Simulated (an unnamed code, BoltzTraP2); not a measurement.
# KLiBr2 (invented, CuAu-ordered zincblende type): band edges, effective masses and transport, part 3 of 4

How do electrons and holes move in KLiBr2 (invented, CuAu-ordered zincblende type)? Find the band edges, their curvature and the transport coefficients against doping.

unnamed code; DFT PBE, scalar-relativistic, plane waves, PAW.

So far, gap on the ground-state mesh (eV): step 2 (a first look on a coarse mesh) 4.39; step 3 (relaxing cell and atoms) 4.10; step 4 (relaxing cell and atoms, k-mesh 6×6×4, smearing width 0.02 eV) 4.10. The relaxed cell has a = 4.598, c = 6.901 Å (conventional setting).

## Step 5: Tighter thresholds

The runs that follow take small differences, which need a base closer to rest than an ordinary relaxation gives.

Contents of input.yaml:

```yaml
crystal:
  lattice:
    - [4.5982090835, 0.0, 0.0]
    - [0.0, 4.5982090835, 0.0]
    - [0.0, 0.0, 6.9006520584]
  atoms:
    - { symbol: Li, position: [0.0, 0.0, 0.0] }
    - { symbol: K, position: [0.5, 0.5, 0.5] }
    - { symbol: Br, position: [0.0, 0.5, 0.1851791756] }
    - { symbol: Br, position: [0.5, 0.0, 0.8148208244] }
kpoints:
  mp_grid: { grid: [6, 6, 4] }
hamiltonian:
  xc: pbe
scf:
  occupations: { method: fixed }
output:
  forces: true
  stress: true
  eigenvalues: true
  write_density: true
  write_potential: true
  elf: true
  volumetric_format: npy
relax:
  adjacent_minimum: "off"
  f_tol: 0.001
  max_steps: 60
  cell: { stress_tol: 0.01 }
```

Run with:

```console
dft run input.yaml --threads 2 --pin off --max-ram 5120MiB --backend cpu --events-out ev --progress --plain --runs-dir out
```

Numbers of over 12 decimals in the logs are rounded to 6 here.

What it wrote:

```text
[...]
Crystal: 4 atoms, lattice volume = 145.904 Å³
Basis set: ecut = 420 eV, 2855 PW (Γ), exchange–correlation on 64×64×96 points (8 copies of the dense FFT grid, shifted against one another)
Bands: 17, of which v1, the nominal top of the filled ones, is band 13 counted from 1 (12 counted from 0)
Symmetry: 8 space group operations
[...]
k-points: 30 of 144 (time reversal used)
[...]
SCF iter   1: F=—  HF=-7315.171809 eV  |F-HF|=—  |Δ(HF+E_count)|=         —  Δρ=3.59e-4  dr2=2.21e-4  ethr=1.77e-3  ⟨swp⟩=5.2  Hψ=2476  notcnv=0  defer=57
[...]
SCF iter   6: F=-7315.171575 eV  HF=-7315.171575 eV  |F-HF|=1.16e-8  |Δ(HF+E_count)|=   2.51e-7  Δρ=1.92e-6  dr2=9.35e-9  ethr=3.85e-10  ⟨swp⟩=15.2  Hψ=5058  notcnv=0
SCF 1 converged in 6 iterations: F = -7315.171575 eV  dr2 = 9.35e-9
[...]
relax step   1: F+E_penalty+E_count = -7315.17157468 eV  Δ(F+E_penalty+E_count) = +0.000e0 eV  max|allowed force component| = 4.459e-3 eV/Å  Δτ_max = 0.0000 Å  P = -0.007 GPa  Ω = 145.904 Å³  (6 SCF iters, dr2 threshold 1.00e-7 eV, accepted)
Crystal: 4 atoms, lattice volume = 145.816 Å³
[...]
SCF iter   4: F=-7315.171588 eV  HF=-7315.171588 eV  |F-HF|=1.73e-9  |Δ(HF+E_count)|=   9.47e-9  Δρ=7.01e-7  dr2=9.80e-10  ethr=4.78e-12  ⟨swp⟩=10.6  Hψ=4504  notcnv=0
SCF 2 converged in 4 iterations: F = -7315.171588 eV  dr2 = 9.80e-10
relax step   2: F+E_penalty+E_count = -7315.17158753 eV  Δ(F+E_penalty+E_count) = -1.284e-5 eV  max|allowed force component| = 9.270e-4 eV/Å  Δτ_max = 0.0021 Å  P = -0.001 GPa  Ω = 145.816 Å³  energy of the carried Pulay correction = +2.719e-6 eV  (4 SCF iters, dr2 threshold 1.24e-9 eV, accepted)
[...]
SCF iter   7: F=-7315.171582 eV  HF=-7315.171582 eV  |F-HF|=1.82e-12  |Δ(HF+E_count)|=  3.64e-12  Δρ=3.26e-8  dr2=9.15e-13  ethr=1.00e-12  ⟨swp⟩=10.8  Hψ=3739  notcnv=0
SCF 3 converged in 7 iterations: F = -7315.171582 eV  dr2 = 9.15e-13
relax step   3: F+E_penalty+E_count = -7315.17158240 eV  Δ(F+E_penalty+E_count) = +5.127e-6 eV  max|allowed force component| = 9.284e-4 eV/Å  Δτ_max = 0.0000 Å  P = -0.001 GPa  Ω = 145.816 Å³  stress off target by 5.29e-3 GPa  SCF on the basis re-selected at this cell (its energy is not comparable with the rows above)  (7 SCF iters)
[...]
SCF converged after 7 iterations
Free energy (F): -7315.171582 eV
[...]
Internal energy: -7315.171582 eV  (E = F + TS)
E sigma→0 (E₀):  -7315.171582 eV
Fermi energy:    -0.276212 eV
[...]
--- Forces (eV/Å), atoms counted from 1 ---
  atom   1  Li    -0.00000000     0.00000000    -0.00000000
  atom   2  K     -0.00000000     0.00000000    -0.00000000
  atom   3  Br    -0.00000000     0.00000000     0.00092841
  atom   4  Br    -0.00000000     0.00000000    -0.00092841
  max |Σ_I F_I| component: 9.43e-17 eV/Å
--- Stress (GPa, compression-positive) ---
        0.001247      -0.000000      -0.000000
       -0.000000       0.001247      -0.000000
       -0.000000      -0.000000      -0.005285
  P = ⅓ Tr σ = -0.0009 GPa (-0.009 kbar)
--- Band table (eV; the first three rows and the last of 30) ---
  k-point 0: bands = [... 9 lower, -1.0039, -0.4989, -0.3093, -0.3093, 3.8214, 5.2891, 6.9155, 8.1508]
  k-point 1: bands = [... 9 lower, -1.0181, -0.6546, -0.2924, -0.2924, 4.2298, 5.4485, 6.8182, 7.8435]
  k-point 2: bands = [... 9 lower, -1.0317, -0.8579, -0.2762, -0.2762, 4.9065, 5.4343, 6.5331, 7.6213]
  k-point 29: bands = [... 9 lower, -1.0867, -0.8613, -0.8613, -0.5953, 6.1455, 6.1455, 6.3589, 8.4799]
--- Relaxed structure (2 steps of the walk, 2 accepted, 1 SCFs on fresh bases) ---
[...]
cell:  # Å, volume = 145.8156 Å³
    - [4.597643, 0, 0]
    - [0, 4.597643, 0]
    - [0, 0, 6.898162]
  atoms:
    - { symbol: Li, position: [0, 0, 0] }
    - { symbol: K, position: [0.5, 0.5, 0.500000] }
    - { symbol: Br, position: [0, 0.5, 0.184872] }
    - { symbol: Br, position: [0.5, 0.0, 0.815128] }
```

Elapsed: 16 s, on 2 threads of AMD EPYC 7R43, shared host; peak memory 0.45 GiB; 31 s of CPU time.

Little changed from the start: no atom moved by 0.005 Å and no cell edge by 0.1 %.

Numbers from this step:

```yaml
pressure: -9.31e-4 GPa
volume_per_atom: 36.45 Å³
gap_on_the_ground_state_mesh: 4.098 eV
direct_gap_on_the_ground_state_mesh: 4.131 eV
```

ELF in the ac plane at fractional y = 0.500, with atoms of K and Br within 0.2 Å of it. It is the smooth field of the valence electrons, not physical close to the nuclei.

Ten even steps from '_' (0.00) to '@' (0.88), each cell a mean:
```
**++==..______________::==**
--::..__________________..::
____________________________
____________________________
____________________________
____________________________
__________..----::..________
______..--**%%%%%%++::______
______--##@@@@@@@@%%++..____
______==%%@@%%%%@@@@##..____
::____--%%@@%%##@@@@**..__..
++--__..**@@@@@@@@%%==__..==
%%##--__::##@@@@%%++....++%%
@@@@%%--..::++++--....++%%@@
@@@@@@##--________..==@@@@@@
--**@@@@##::______==%%@@@@++
__--@@@@%%==____..**@@@@##..
__--@@@@%%==____..**%%@@##..
**%%@@@@##--____..==##@@@@##
@@@@@@##==..______::**%%@@@@
@@%%##++::__________--**%%%%
```
Columns run along a (4.6 Å), rows up along c (6.9 Å). Atoms in or near the plane, at fractional coordinates: K at (0.50, 0.50), Br at (0.00, 0.18).

Valence density in the ac plane at fractional y = 0.500, with atoms of K and Br within 0.2 Å of it. It is the smooth field of the valence electrons, not physical close to the nuclei.

Values in e/Å³, 21 rows by 14 columns, each cell a mean:
```
0.1 0.1 0.1 0.0 0.0 0.0 0.0 0.0 0.0 0.0 0.0 0.0 0.1 0.1
0.0 0.0 0.0 0.0 0.0 0.0 0.0 0.0 0.0 0.0 0.0 0.0 0.0 0.0
0.0 0.0 0.0 0.0 0.0 0.0 0.0 0.0 0.0 0.0 0.0 0.0 0.0 0.0
0.0 0.0 0.0 0.0 0.0 0.0 0.0 0.0 0.0 0.0 0.0 0.0 0.0 0.0
0.0 0.0 0.0 0.0 0.0 0.0 0.0 0.0 0.0 0.0 0.0 0.0 0.0 0.0
0.0 0.0 0.0 0.0 0.0 0.0 0.0 0.0 0.0 0.0 0.0 0.0 0.0 0.0
0.0 0.0 0.0 0.0 0.0 0.1 0.1 0.2 0.1 0.1 0.0 0.0 0.0 0.0
0.0 0.0 0.0 0.0 0.1 0.3 0.7 0.8 0.6 0.2 0.1 0.0 0.0 0.0
0.0 0.0 0.0 0.1 0.3 1.1 2.2 2.5 1.8 0.7 0.2 0.0 0.0 0.0
0.0 0.0 0.0 0.1 0.6 2.2 3.8 4.1 3.3 1.4 0.3 0.1 0.0 0.0
0.0 0.0 0.0 0.1 0.7 2.3 3.9 4.2 3.5 1.5 0.4 0.1 0.0 0.0
0.1 0.1 0.1 0.1 0.4 1.6 3.1 3.5 2.5 1.0 0.3 0.1 0.0 0.1
0.2 0.1 0.1 0.1 0.2 0.5 1.1 1.3 0.9 0.4 0.1 0.1 0.1 0.2
0.5 0.4 0.3 0.1 0.1 0.2 0.3 0.3 0.2 0.1 0.1 0.2 0.3 0.4
1.0 0.8 0.5 0.2 0.1 0.1 0.1 0.1 0.1 0.1 0.1 0.3 0.7 0.9
0.9 1.1 0.9 0.4 0.2 0.1 0.0 0.0 0.0 0.1 0.2 0.6 1.1 1.0
0.3 0.9 1.1 0.5 0.2 0.1 0.0 0.0 0.0 0.1 0.3 0.7 1.1 0.6
0.5 0.9 1.0 0.5 0.2 0.1 0.0 0.0 0.0 0.1 0.2 0.7 1.1 0.7
1.1 1.1 0.7 0.3 0.1 0.0 0.0 0.0 0.0 0.1 0.2 0.5 0.9 1.1
0.8 0.6 0.4 0.2 0.1 0.0 0.0 0.0 0.0 0.0 0.1 0.2 0.5 0.7
0.3 0.3 0.2 0.1 0.0 0.0 0.0 0.0 0.0 0.0 0.0 0.1 0.2 0.3
```
Columns run along a (4.6 Å), rows up along c (6.9 Å). Atoms in or near the plane, at fractional coordinates: K at (0.50, 0.50), Br at (0.00, 0.18).

Electrostatic potential energy in the ac plane at fractional y = 0.500, with atoms of K and Br within 0.2 Å of it. With pseudopotentials it is smooth inside the atoms' cores, unlike the true potential.

Ten even steps from '0' (-62 eV) to '9' (7 eV), each cell a mean:
```
99999999999999
99999999999999
99999999999999
99999999999999
99999999999999
99999999999999
99999998999999
99999877789999
99998644578999
99997422358999
99997421258999
99998532468999
99998766789999
89999988899998
46899999999985
01599999999840
00389999999710
00489999999720
13799999999852
67999999999987
99999999999999
```
Columns run along a (4.6 Å; values clipped at the 3rd and 97th percentile), rows up along c (6.9 Å). Atoms in or near the plane, at fractional coordinates: K at (0.50, 0.50), Br at (0.00, 0.18).

## Step 6: Band mesh and path

Transport needs the bands over the whole zone. They are solved at fixed density on 12×12×8 points, with empty bands.

Contents of input.yaml:

```yaml
crystal:
  lattice:
    - [4.5976434986, 0.0, 0.0]
    - [0.0, 4.5976434986, 0.0]
    - [0.0, 0.0, 6.8981623167]
  atoms:
    - { symbol: Li, position: [0.0, 0.0, 0.0] }
    - { symbol: K, position: [0.5, 0.5, 0.5] }
    - { symbol: Br, position: [0.0, 0.5, 0.184871845] }
    - { symbol: Br, position: [0.5, 0.0, 0.815128155] }
kpoints:
  mp_grid: { grid: [6, 6, 4] }
  band_path:
    path:
      - [[0.0, 0.0, 0.0], [0.0, 0.5, 0.0], [0.5, 0.5, 0.0], [0.0, 0.0, 0.0], [0.0, 0.0, 0.5], [0.0, 0.5, 0.5], [0.5, 0.5, 0.5], [0.0, 0.0, 0.5]]
      - [[0.0, 0.5, 0.0], [0.0, 0.5, 0.5]]
      - [[0.5, 0.5, 0.0], [0.5, 0.5, 0.5]]
    npoints: 8
hamiltonian:
  xc: pbe
scf:
  occupations: { method: gaussian, width: 0.01 }
  n_extra_bands: 10
output:
  eigenvalues: true
  boltztrap: { nscf_kmesh: [12, 12, 8] }
checkpoint:
  read: start.run
  write: ck
  compress: false
  write_wavefunctions: false
  write_every: 100000
```

What it wrote:

```text
Warning: checkpoint.read: basis.xc_grid differs: saved 2, current 1 (points along each axis for each point of the dense box; where the key is left out runs that use forces, runs that use the stress, dielectric runs by a finite field, finite-displacement phonons, runs of phonons.displacement_patterns under a GGA or a meta-GGA, phonons by method: dfpt, dielectric runs by the response, runs on support functions, runs on [...]
[...]
Crystal: 4 atoms, lattice volume = 145.816 Å³
Basis set: ecut = 420 eV, 2855 PW (Γ)
Bands: 23, of which v1, the nominal top of the filled ones, is band 13 counted from 1 (12 counted from 0)
Symmetry: 8 space group operations
[...]
k-points: 30 of 144 (time reversal used)
[...]
SCF iter   3: F=-7315.171775 eV  HF=-7315.171775 eV  |F-HF|=1.39e-9  |Δ(HF+E_count)|=   1.76e-9  Δρ=4.24e-7  dr2=1.62e-10  ethr=1.70e-12  ⟨swp⟩=1.0  Hψ=1707  notcnv=0
SCF 1 converged in 3 iterations: F = -7315.171775 eV  dr2 = 1.62e-10
[...]
NSCF: frozen V_eff on 75 k-points
[...]
SCF converged after 3 iterations
Free energy (F): -7315.171775 eV
[...]
Internal energy: -7315.171775 eV  (E = F + TS)
E sigma→0 (E₀):  -7315.171775 eV
Fermi energy:    1.772508 eV
[...]
--- Band table (eV; the first three rows and the last of 30) ---
  k-point 0: bands = [... 9 lower, -1.0039, -0.4989, -0.3093, -0.3093, 3.8212, 5.2890, 6.9155, 8.1507, ... 6 higher]
  k-point 1: bands = [... 9 lower, -1.0181, -0.6546, -0.2924, -0.2924, 4.2296, 5.4484, 6.8183, 7.8435, ... 6 higher]
  k-point 2: bands = [... 9 lower, -1.0317, -0.8579, -0.2762, -0.2762, 4.9062, 5.4342, 6.5332, 7.6209, ... 6 higher]
  k-point 29: bands = [... 9 lower, -1.0867, -0.8612, -0.8612, -0.5953, 6.1454, 6.1454, 6.3588, 8.4795, ... 6 higher]
```

Wall time 29 s (2 threads); peak memory 0.52 GiB.

This step gave:

| Quantity | Value |
| --- | --- |
| free energy | -7315.1718 eV |
| gap on the ground-state mesh | 4.097 eV |
| direct gap on the ground-state mesh | 4.130 eV |

Electronic bands along the path, in eV, zero at the Fermi level of the run; v1 is the highest filled band, c1 the lowest empty one:

```csv
point,v4,v3,v2,v1,c1,c2,c3,c4
Γ,-2.78,-2.27,-2.08,-2.08,2.05,3.52,5.14,6.38
halfway,-2.70,-2.40,-2.22,-2.10,2.83,4.08,5.47,5.92
X,-2.61,-2.41,-2.38,-2.13,4.25,4.28,4.90,5.79
halfway,-2.85,-2.57,-2.43,-2.10,4.03,4.12,5.17,5.96
M,-2.78,-2.63,-2.63,-2.12,4.03,4.03,4.30,6.73
halfway,-2.96,-2.54,-2.31,-2.08,3.30,4.46,5.55,5.91
Γ,-2.78,-2.27,-2.08,-2.08,2.05,3.52,5.14,6.38
halfway,-2.79,-2.43,-2.06,-2.06,2.46,3.68,5.05,6.07
Z,-2.80,-2.63,-2.05,-2.05,3.13,3.66,4.76,5.85
halfway,-2.71,-2.40,-2.15,-2.08,3.37,4.29,5.25,5.56
R,-2.60,-2.35,-2.14,-2.13,3.89,4.58,5.51,5.60
halfway,-2.89,-2.45,-2.42,-2.18,4.32,4.73,4.89,5.48
A,-2.86,-2.63,-2.63,-2.37,4.37,4.37,4.59,6.71
halfway,-2.94,-2.43,-2.28,-2.11,3.75,4.57,5.47,5.91
Z,-2.80,-2.63,-2.05,-2.05,3.13,3.66,4.76,5.85
jump to X,-2.61,-2.41,-2.38,-2.13,4.25,4.28,4.90,5.79
halfway,-2.60,-2.38,-2.25,-2.13,4.04,4.43,5.20,5.63
R,-2.60,-2.35,-2.14,-2.13,3.89,4.58,5.51,5.60
jump to M,-2.78,-2.63,-2.63,-2.12,4.03,4.03,4.30,6.73
halfway,-2.83,-2.63,-2.63,-2.23,4.18,4.18,4.44,6.88
A,-2.86,-2.63,-2.63,-2.37,4.37,4.37,4.59,6.71
```

The path shows an indirect gap of 4.10 eV (valence top at Z, conduction bottom at Γ). The least direct gap is 4.13 eV.

## Step 7: Search between mesh points

An extremum need not lie on a mesh point. Small steps around each candidate give slope and curvature, and a Newton step moves towards the true extremum.

input.yaml, the sections that differ from step 6:

```yaml
kpoints:
  mp_grid: { grid: [6, 6, 4] }
output:
  eigenvalues: true
  eigenstates:
    kpoints:
      - [0.25, 0.25, 0.0]
      - [0.291656416, 0.25, 0.0]
      - [0.25, 0.291656416, 0.0]
      - [0.25, 0.25, 0.0625]
      - [0.279455534, 0.279455534, 0.0]
      - [0.279455534, 0.220544466, 0.0]
      - [0.279455534, 0.25, 0.044194174]
      - [0.279455534, 0.25, -0.044194174]
      - [0.25, 0.279455534, 0.044194174]
      - [0.25, 0.279455534, -0.044194174]
      - [0.208343584, 0.25, 0.0]
      - [0.25, 0.208343584, 0.0]
      - [0.25, 0.25, -0.0625]
      - [0.220544466, 0.220544466, 0.0]
      - [0.220544466, 0.279455534, 0.0]
      - [0.220544466, 0.25, -0.044194174]
      - [0.220544466, 0.25, 0.044194174]
      - [0.25, 0.220544466, -0.044194174]
      - [0.25, 0.220544466, 0.044194174]
# crystal, hamiltonian, scf, checkpoint: as in step 6
```

What it wrote:

```text
[...]
Crystal: 4 atoms, lattice volume = 145.816 Å³
Basis set: ecut = 420 eV, 2855 PW (Γ)
Bands: 23, of which v1, the nominal top of the filled ones, is band 13 counted from 1 (12 counted from 0)
Symmetry: 8 space group operations
[...]
k-points: 30 of 144 (time reversal used)
[...]
SCF iter   3: F=-7315.171775 eV  HF=-7315.171775 eV  |F-HF|=1.39e-9  |Δ(HF+E_count)|=   1.76e-9  Δρ=4.24e-7  dr2=1.62e-10  ethr=1.70e-12  ⟨swp⟩=1.0  Hψ=1707  notcnv=0
SCF 1 converged in 3 iterations: F = -7315.171775 eV  dr2 = 1.62e-10
[...]
SCF converged after 3 iterations
Free energy (F): -7315.171775 eV
[...]
Internal energy: -7315.171775 eV  (E = F + TS)
E sigma→0 (E₀):  -7315.171775 eV
Fermi energy:    1.772508 eV
[...]
--- Band table (eV; the first three rows and the last of 30) ---
  k-point 0: bands = [... 9 lower, -1.0039, -0.4989, -0.3093, -0.3093, 3.8212, 5.2890, 6.9155, 8.1507, ... 6 higher]
  k-point 1: bands = [... 9 lower, -1.0181, -0.6546, -0.2924, -0.2924, 4.2296, 5.4484, 6.8183, 7.8435, ... 6 higher]
  k-point 2: bands = [... 9 lower, -1.0317, -0.8579, -0.2762, -0.2762, 4.9062, 5.4342, 6.5332, 7.6209, ... 6 higher]
  k-point 29: bands = [... 9 lower, -1.0867, -0.8612, -0.8612, -0.5953, 6.1454, 6.1454, 6.3588, 8.4795, ... 6 higher]
```

Wall time 6.7 s (2 threads); peak memory 0.43 GiB; 13 s of CPU time.

## Step 8: Curvature at the band edges

Central differences along 13 directions give the curvature at each extremum. Two step lengths are used, which the caption names.

input.yaml, the sections that differ from step 7:

```yaml
output:
  eigenvalues: true
  eigenstates:
    kpoints:
      - [0.0, 0.0, 0.0]
      - [0.005853902, 0.0, 0.0]
      - [0.0, 0.005853902, 0.0]
      - [0.0, 0.0, 0.008783013]
      - [0.004139333, 0.004139333, 0.0]
      - [0.004139333, -0.004139333, 0.0]
      - [0.004139333, 0.0, 0.006210528]
      - [0.004139333, 0.0, -0.006210528]
      [... 151 more points cut here ...]
# crystal, kpoints, hamiltonian, scf, checkpoint: as in step 7
```

What it wrote:

```text
[...]
Crystal: 4 atoms, lattice volume = 145.816 Å³
Basis set: ecut = 420 eV, 2855 PW (Γ)
Bands: 23, of which v1, the nominal top of the filled ones, is band 13 counted from 1 (12 counted from 0)
Symmetry: 8 space group operations
[...]
k-points: 30 of 144 (time reversal used)
[...]
SCF iter   3: F=-7315.171775 eV  HF=-7315.171775 eV  |F-HF|=1.39e-9  |Δ(HF+E_count)|=   1.76e-9  Δρ=4.24e-7  dr2=1.62e-10  ethr=1.70e-12  ⟨swp⟩=1.0  Hψ=1707  notcnv=0
SCF 1 converged in 3 iterations: F = -7315.171775 eV  dr2 = 1.62e-10
[...]
SCF converged after 3 iterations
Free energy (F): -7315.171775 eV
[...]
Internal energy: -7315.171775 eV  (E = F + TS)
E sigma→0 (E₀):  -7315.171775 eV
Fermi energy:    1.772508 eV
[...]
--- Band table (eV; the first three rows and the last of 30) ---
  k-point 0: bands = [... 9 lower, -1.0039, -0.4989, -0.3093, -0.3093, 3.8212, 5.2890, 6.9155, 8.1507, ... 6 higher]
  k-point 1: bands = [... 9 lower, -1.0181, -0.6546, -0.2924, -0.2924, 4.2296, 5.4484, 6.8183, 7.8435, ... 6 higher]
  k-point 2: bands = [... 9 lower, -1.0317, -0.8579, -0.2762, -0.2762, 4.9062, 5.4342, 6.5332, 7.6209, ... 6 higher]
  k-point 29: bands = [... 9 lower, -1.0867, -0.8612, -0.8612, -0.5953, 6.1454, 6.1454, 6.3588, 8.4795, ... 6 higher]
```

Elapsed: 28 s, on 2 threads; peak memory 0.57 GiB; 55 s of CPU time.

This step gave:

* gap: 4.097 eV
* least direct gap at the extrema: 4.130 eV

Principal masses from central differences at 0.008 and 0.03 1/Å; none where several bands meet, where no mass tensor could be fitted or where the gap at the point is too small for a parabola. Band extrema:

```csv
band,point,k1,k2,k3,valleys in the zone,degeneracy,E - E_VBM (eV),direct gap there (eV),m1 (m_e),m2 (m_e),m3 (m_e),DOS mass of one valley (m_e),conductivity mass (m_e),non-parabolicity (1/eV)
conduction,Γ,0,0,0,1,1,4.097,4.13,0.443,0.469,0.469,0.46,0.46,-
valence,Z,0,0,-0.5,1,2,0,5.182,-,-,-,-,-,-
valence,Γ-M 0.50,0.2502,0.2502,0,4,1,-0.0293,5.375,6.67,8.02,9.38,7.95,7.87,-
```

Cartesian directions of the cell. Directional masses, by row:

```csv
band,point,branch from the edge,offset from the edge (eV),m along 100 (m_e),m along 010 (m_e),m along 001 (m_e),m along 110 (m_e),m along 101 (m_e),m along 011 (m_e),m along 111 (m_e)
conduction,Γ,1,0,0.469,0.469,0.443,0.469,0.456,0.456,0.46
valence,Z,1,0,13.7,13.7,10.1,3.73,11.6,11.6,4.73
valence,Z,2,0,1.88,1.88,10.1,2.96,3.16,3.16,3.85
valence,Γ-M 0.50,1,0,7.29,7.29,9.4,8.04,8.2,8.2,8.4
```

The band alignment (eV, zero at the valence-band maximum):

```csv
,energy (eV)
conduction Γ,4.10
valence Z,0.00
valence Z,0.00
valence Γ-M 0.50,-0.03
```

The refined gap is 4.097 eV, within a few meV of the value on the ground-state mesh.

(Part 3 of 4 ends here.)

[Launcher and loader lines and one remark on files are left out of these logs.]

[Logs are printed without paths, hosts, clocks, repeated set-up lines and the standing remarks that a program may print on its own settings, such as how far it seeks lower states.]

[Hosts, paths, dates, database ids (printed as entryN), source tags and the programs' standing remarks are cut or masked in the printed files.]
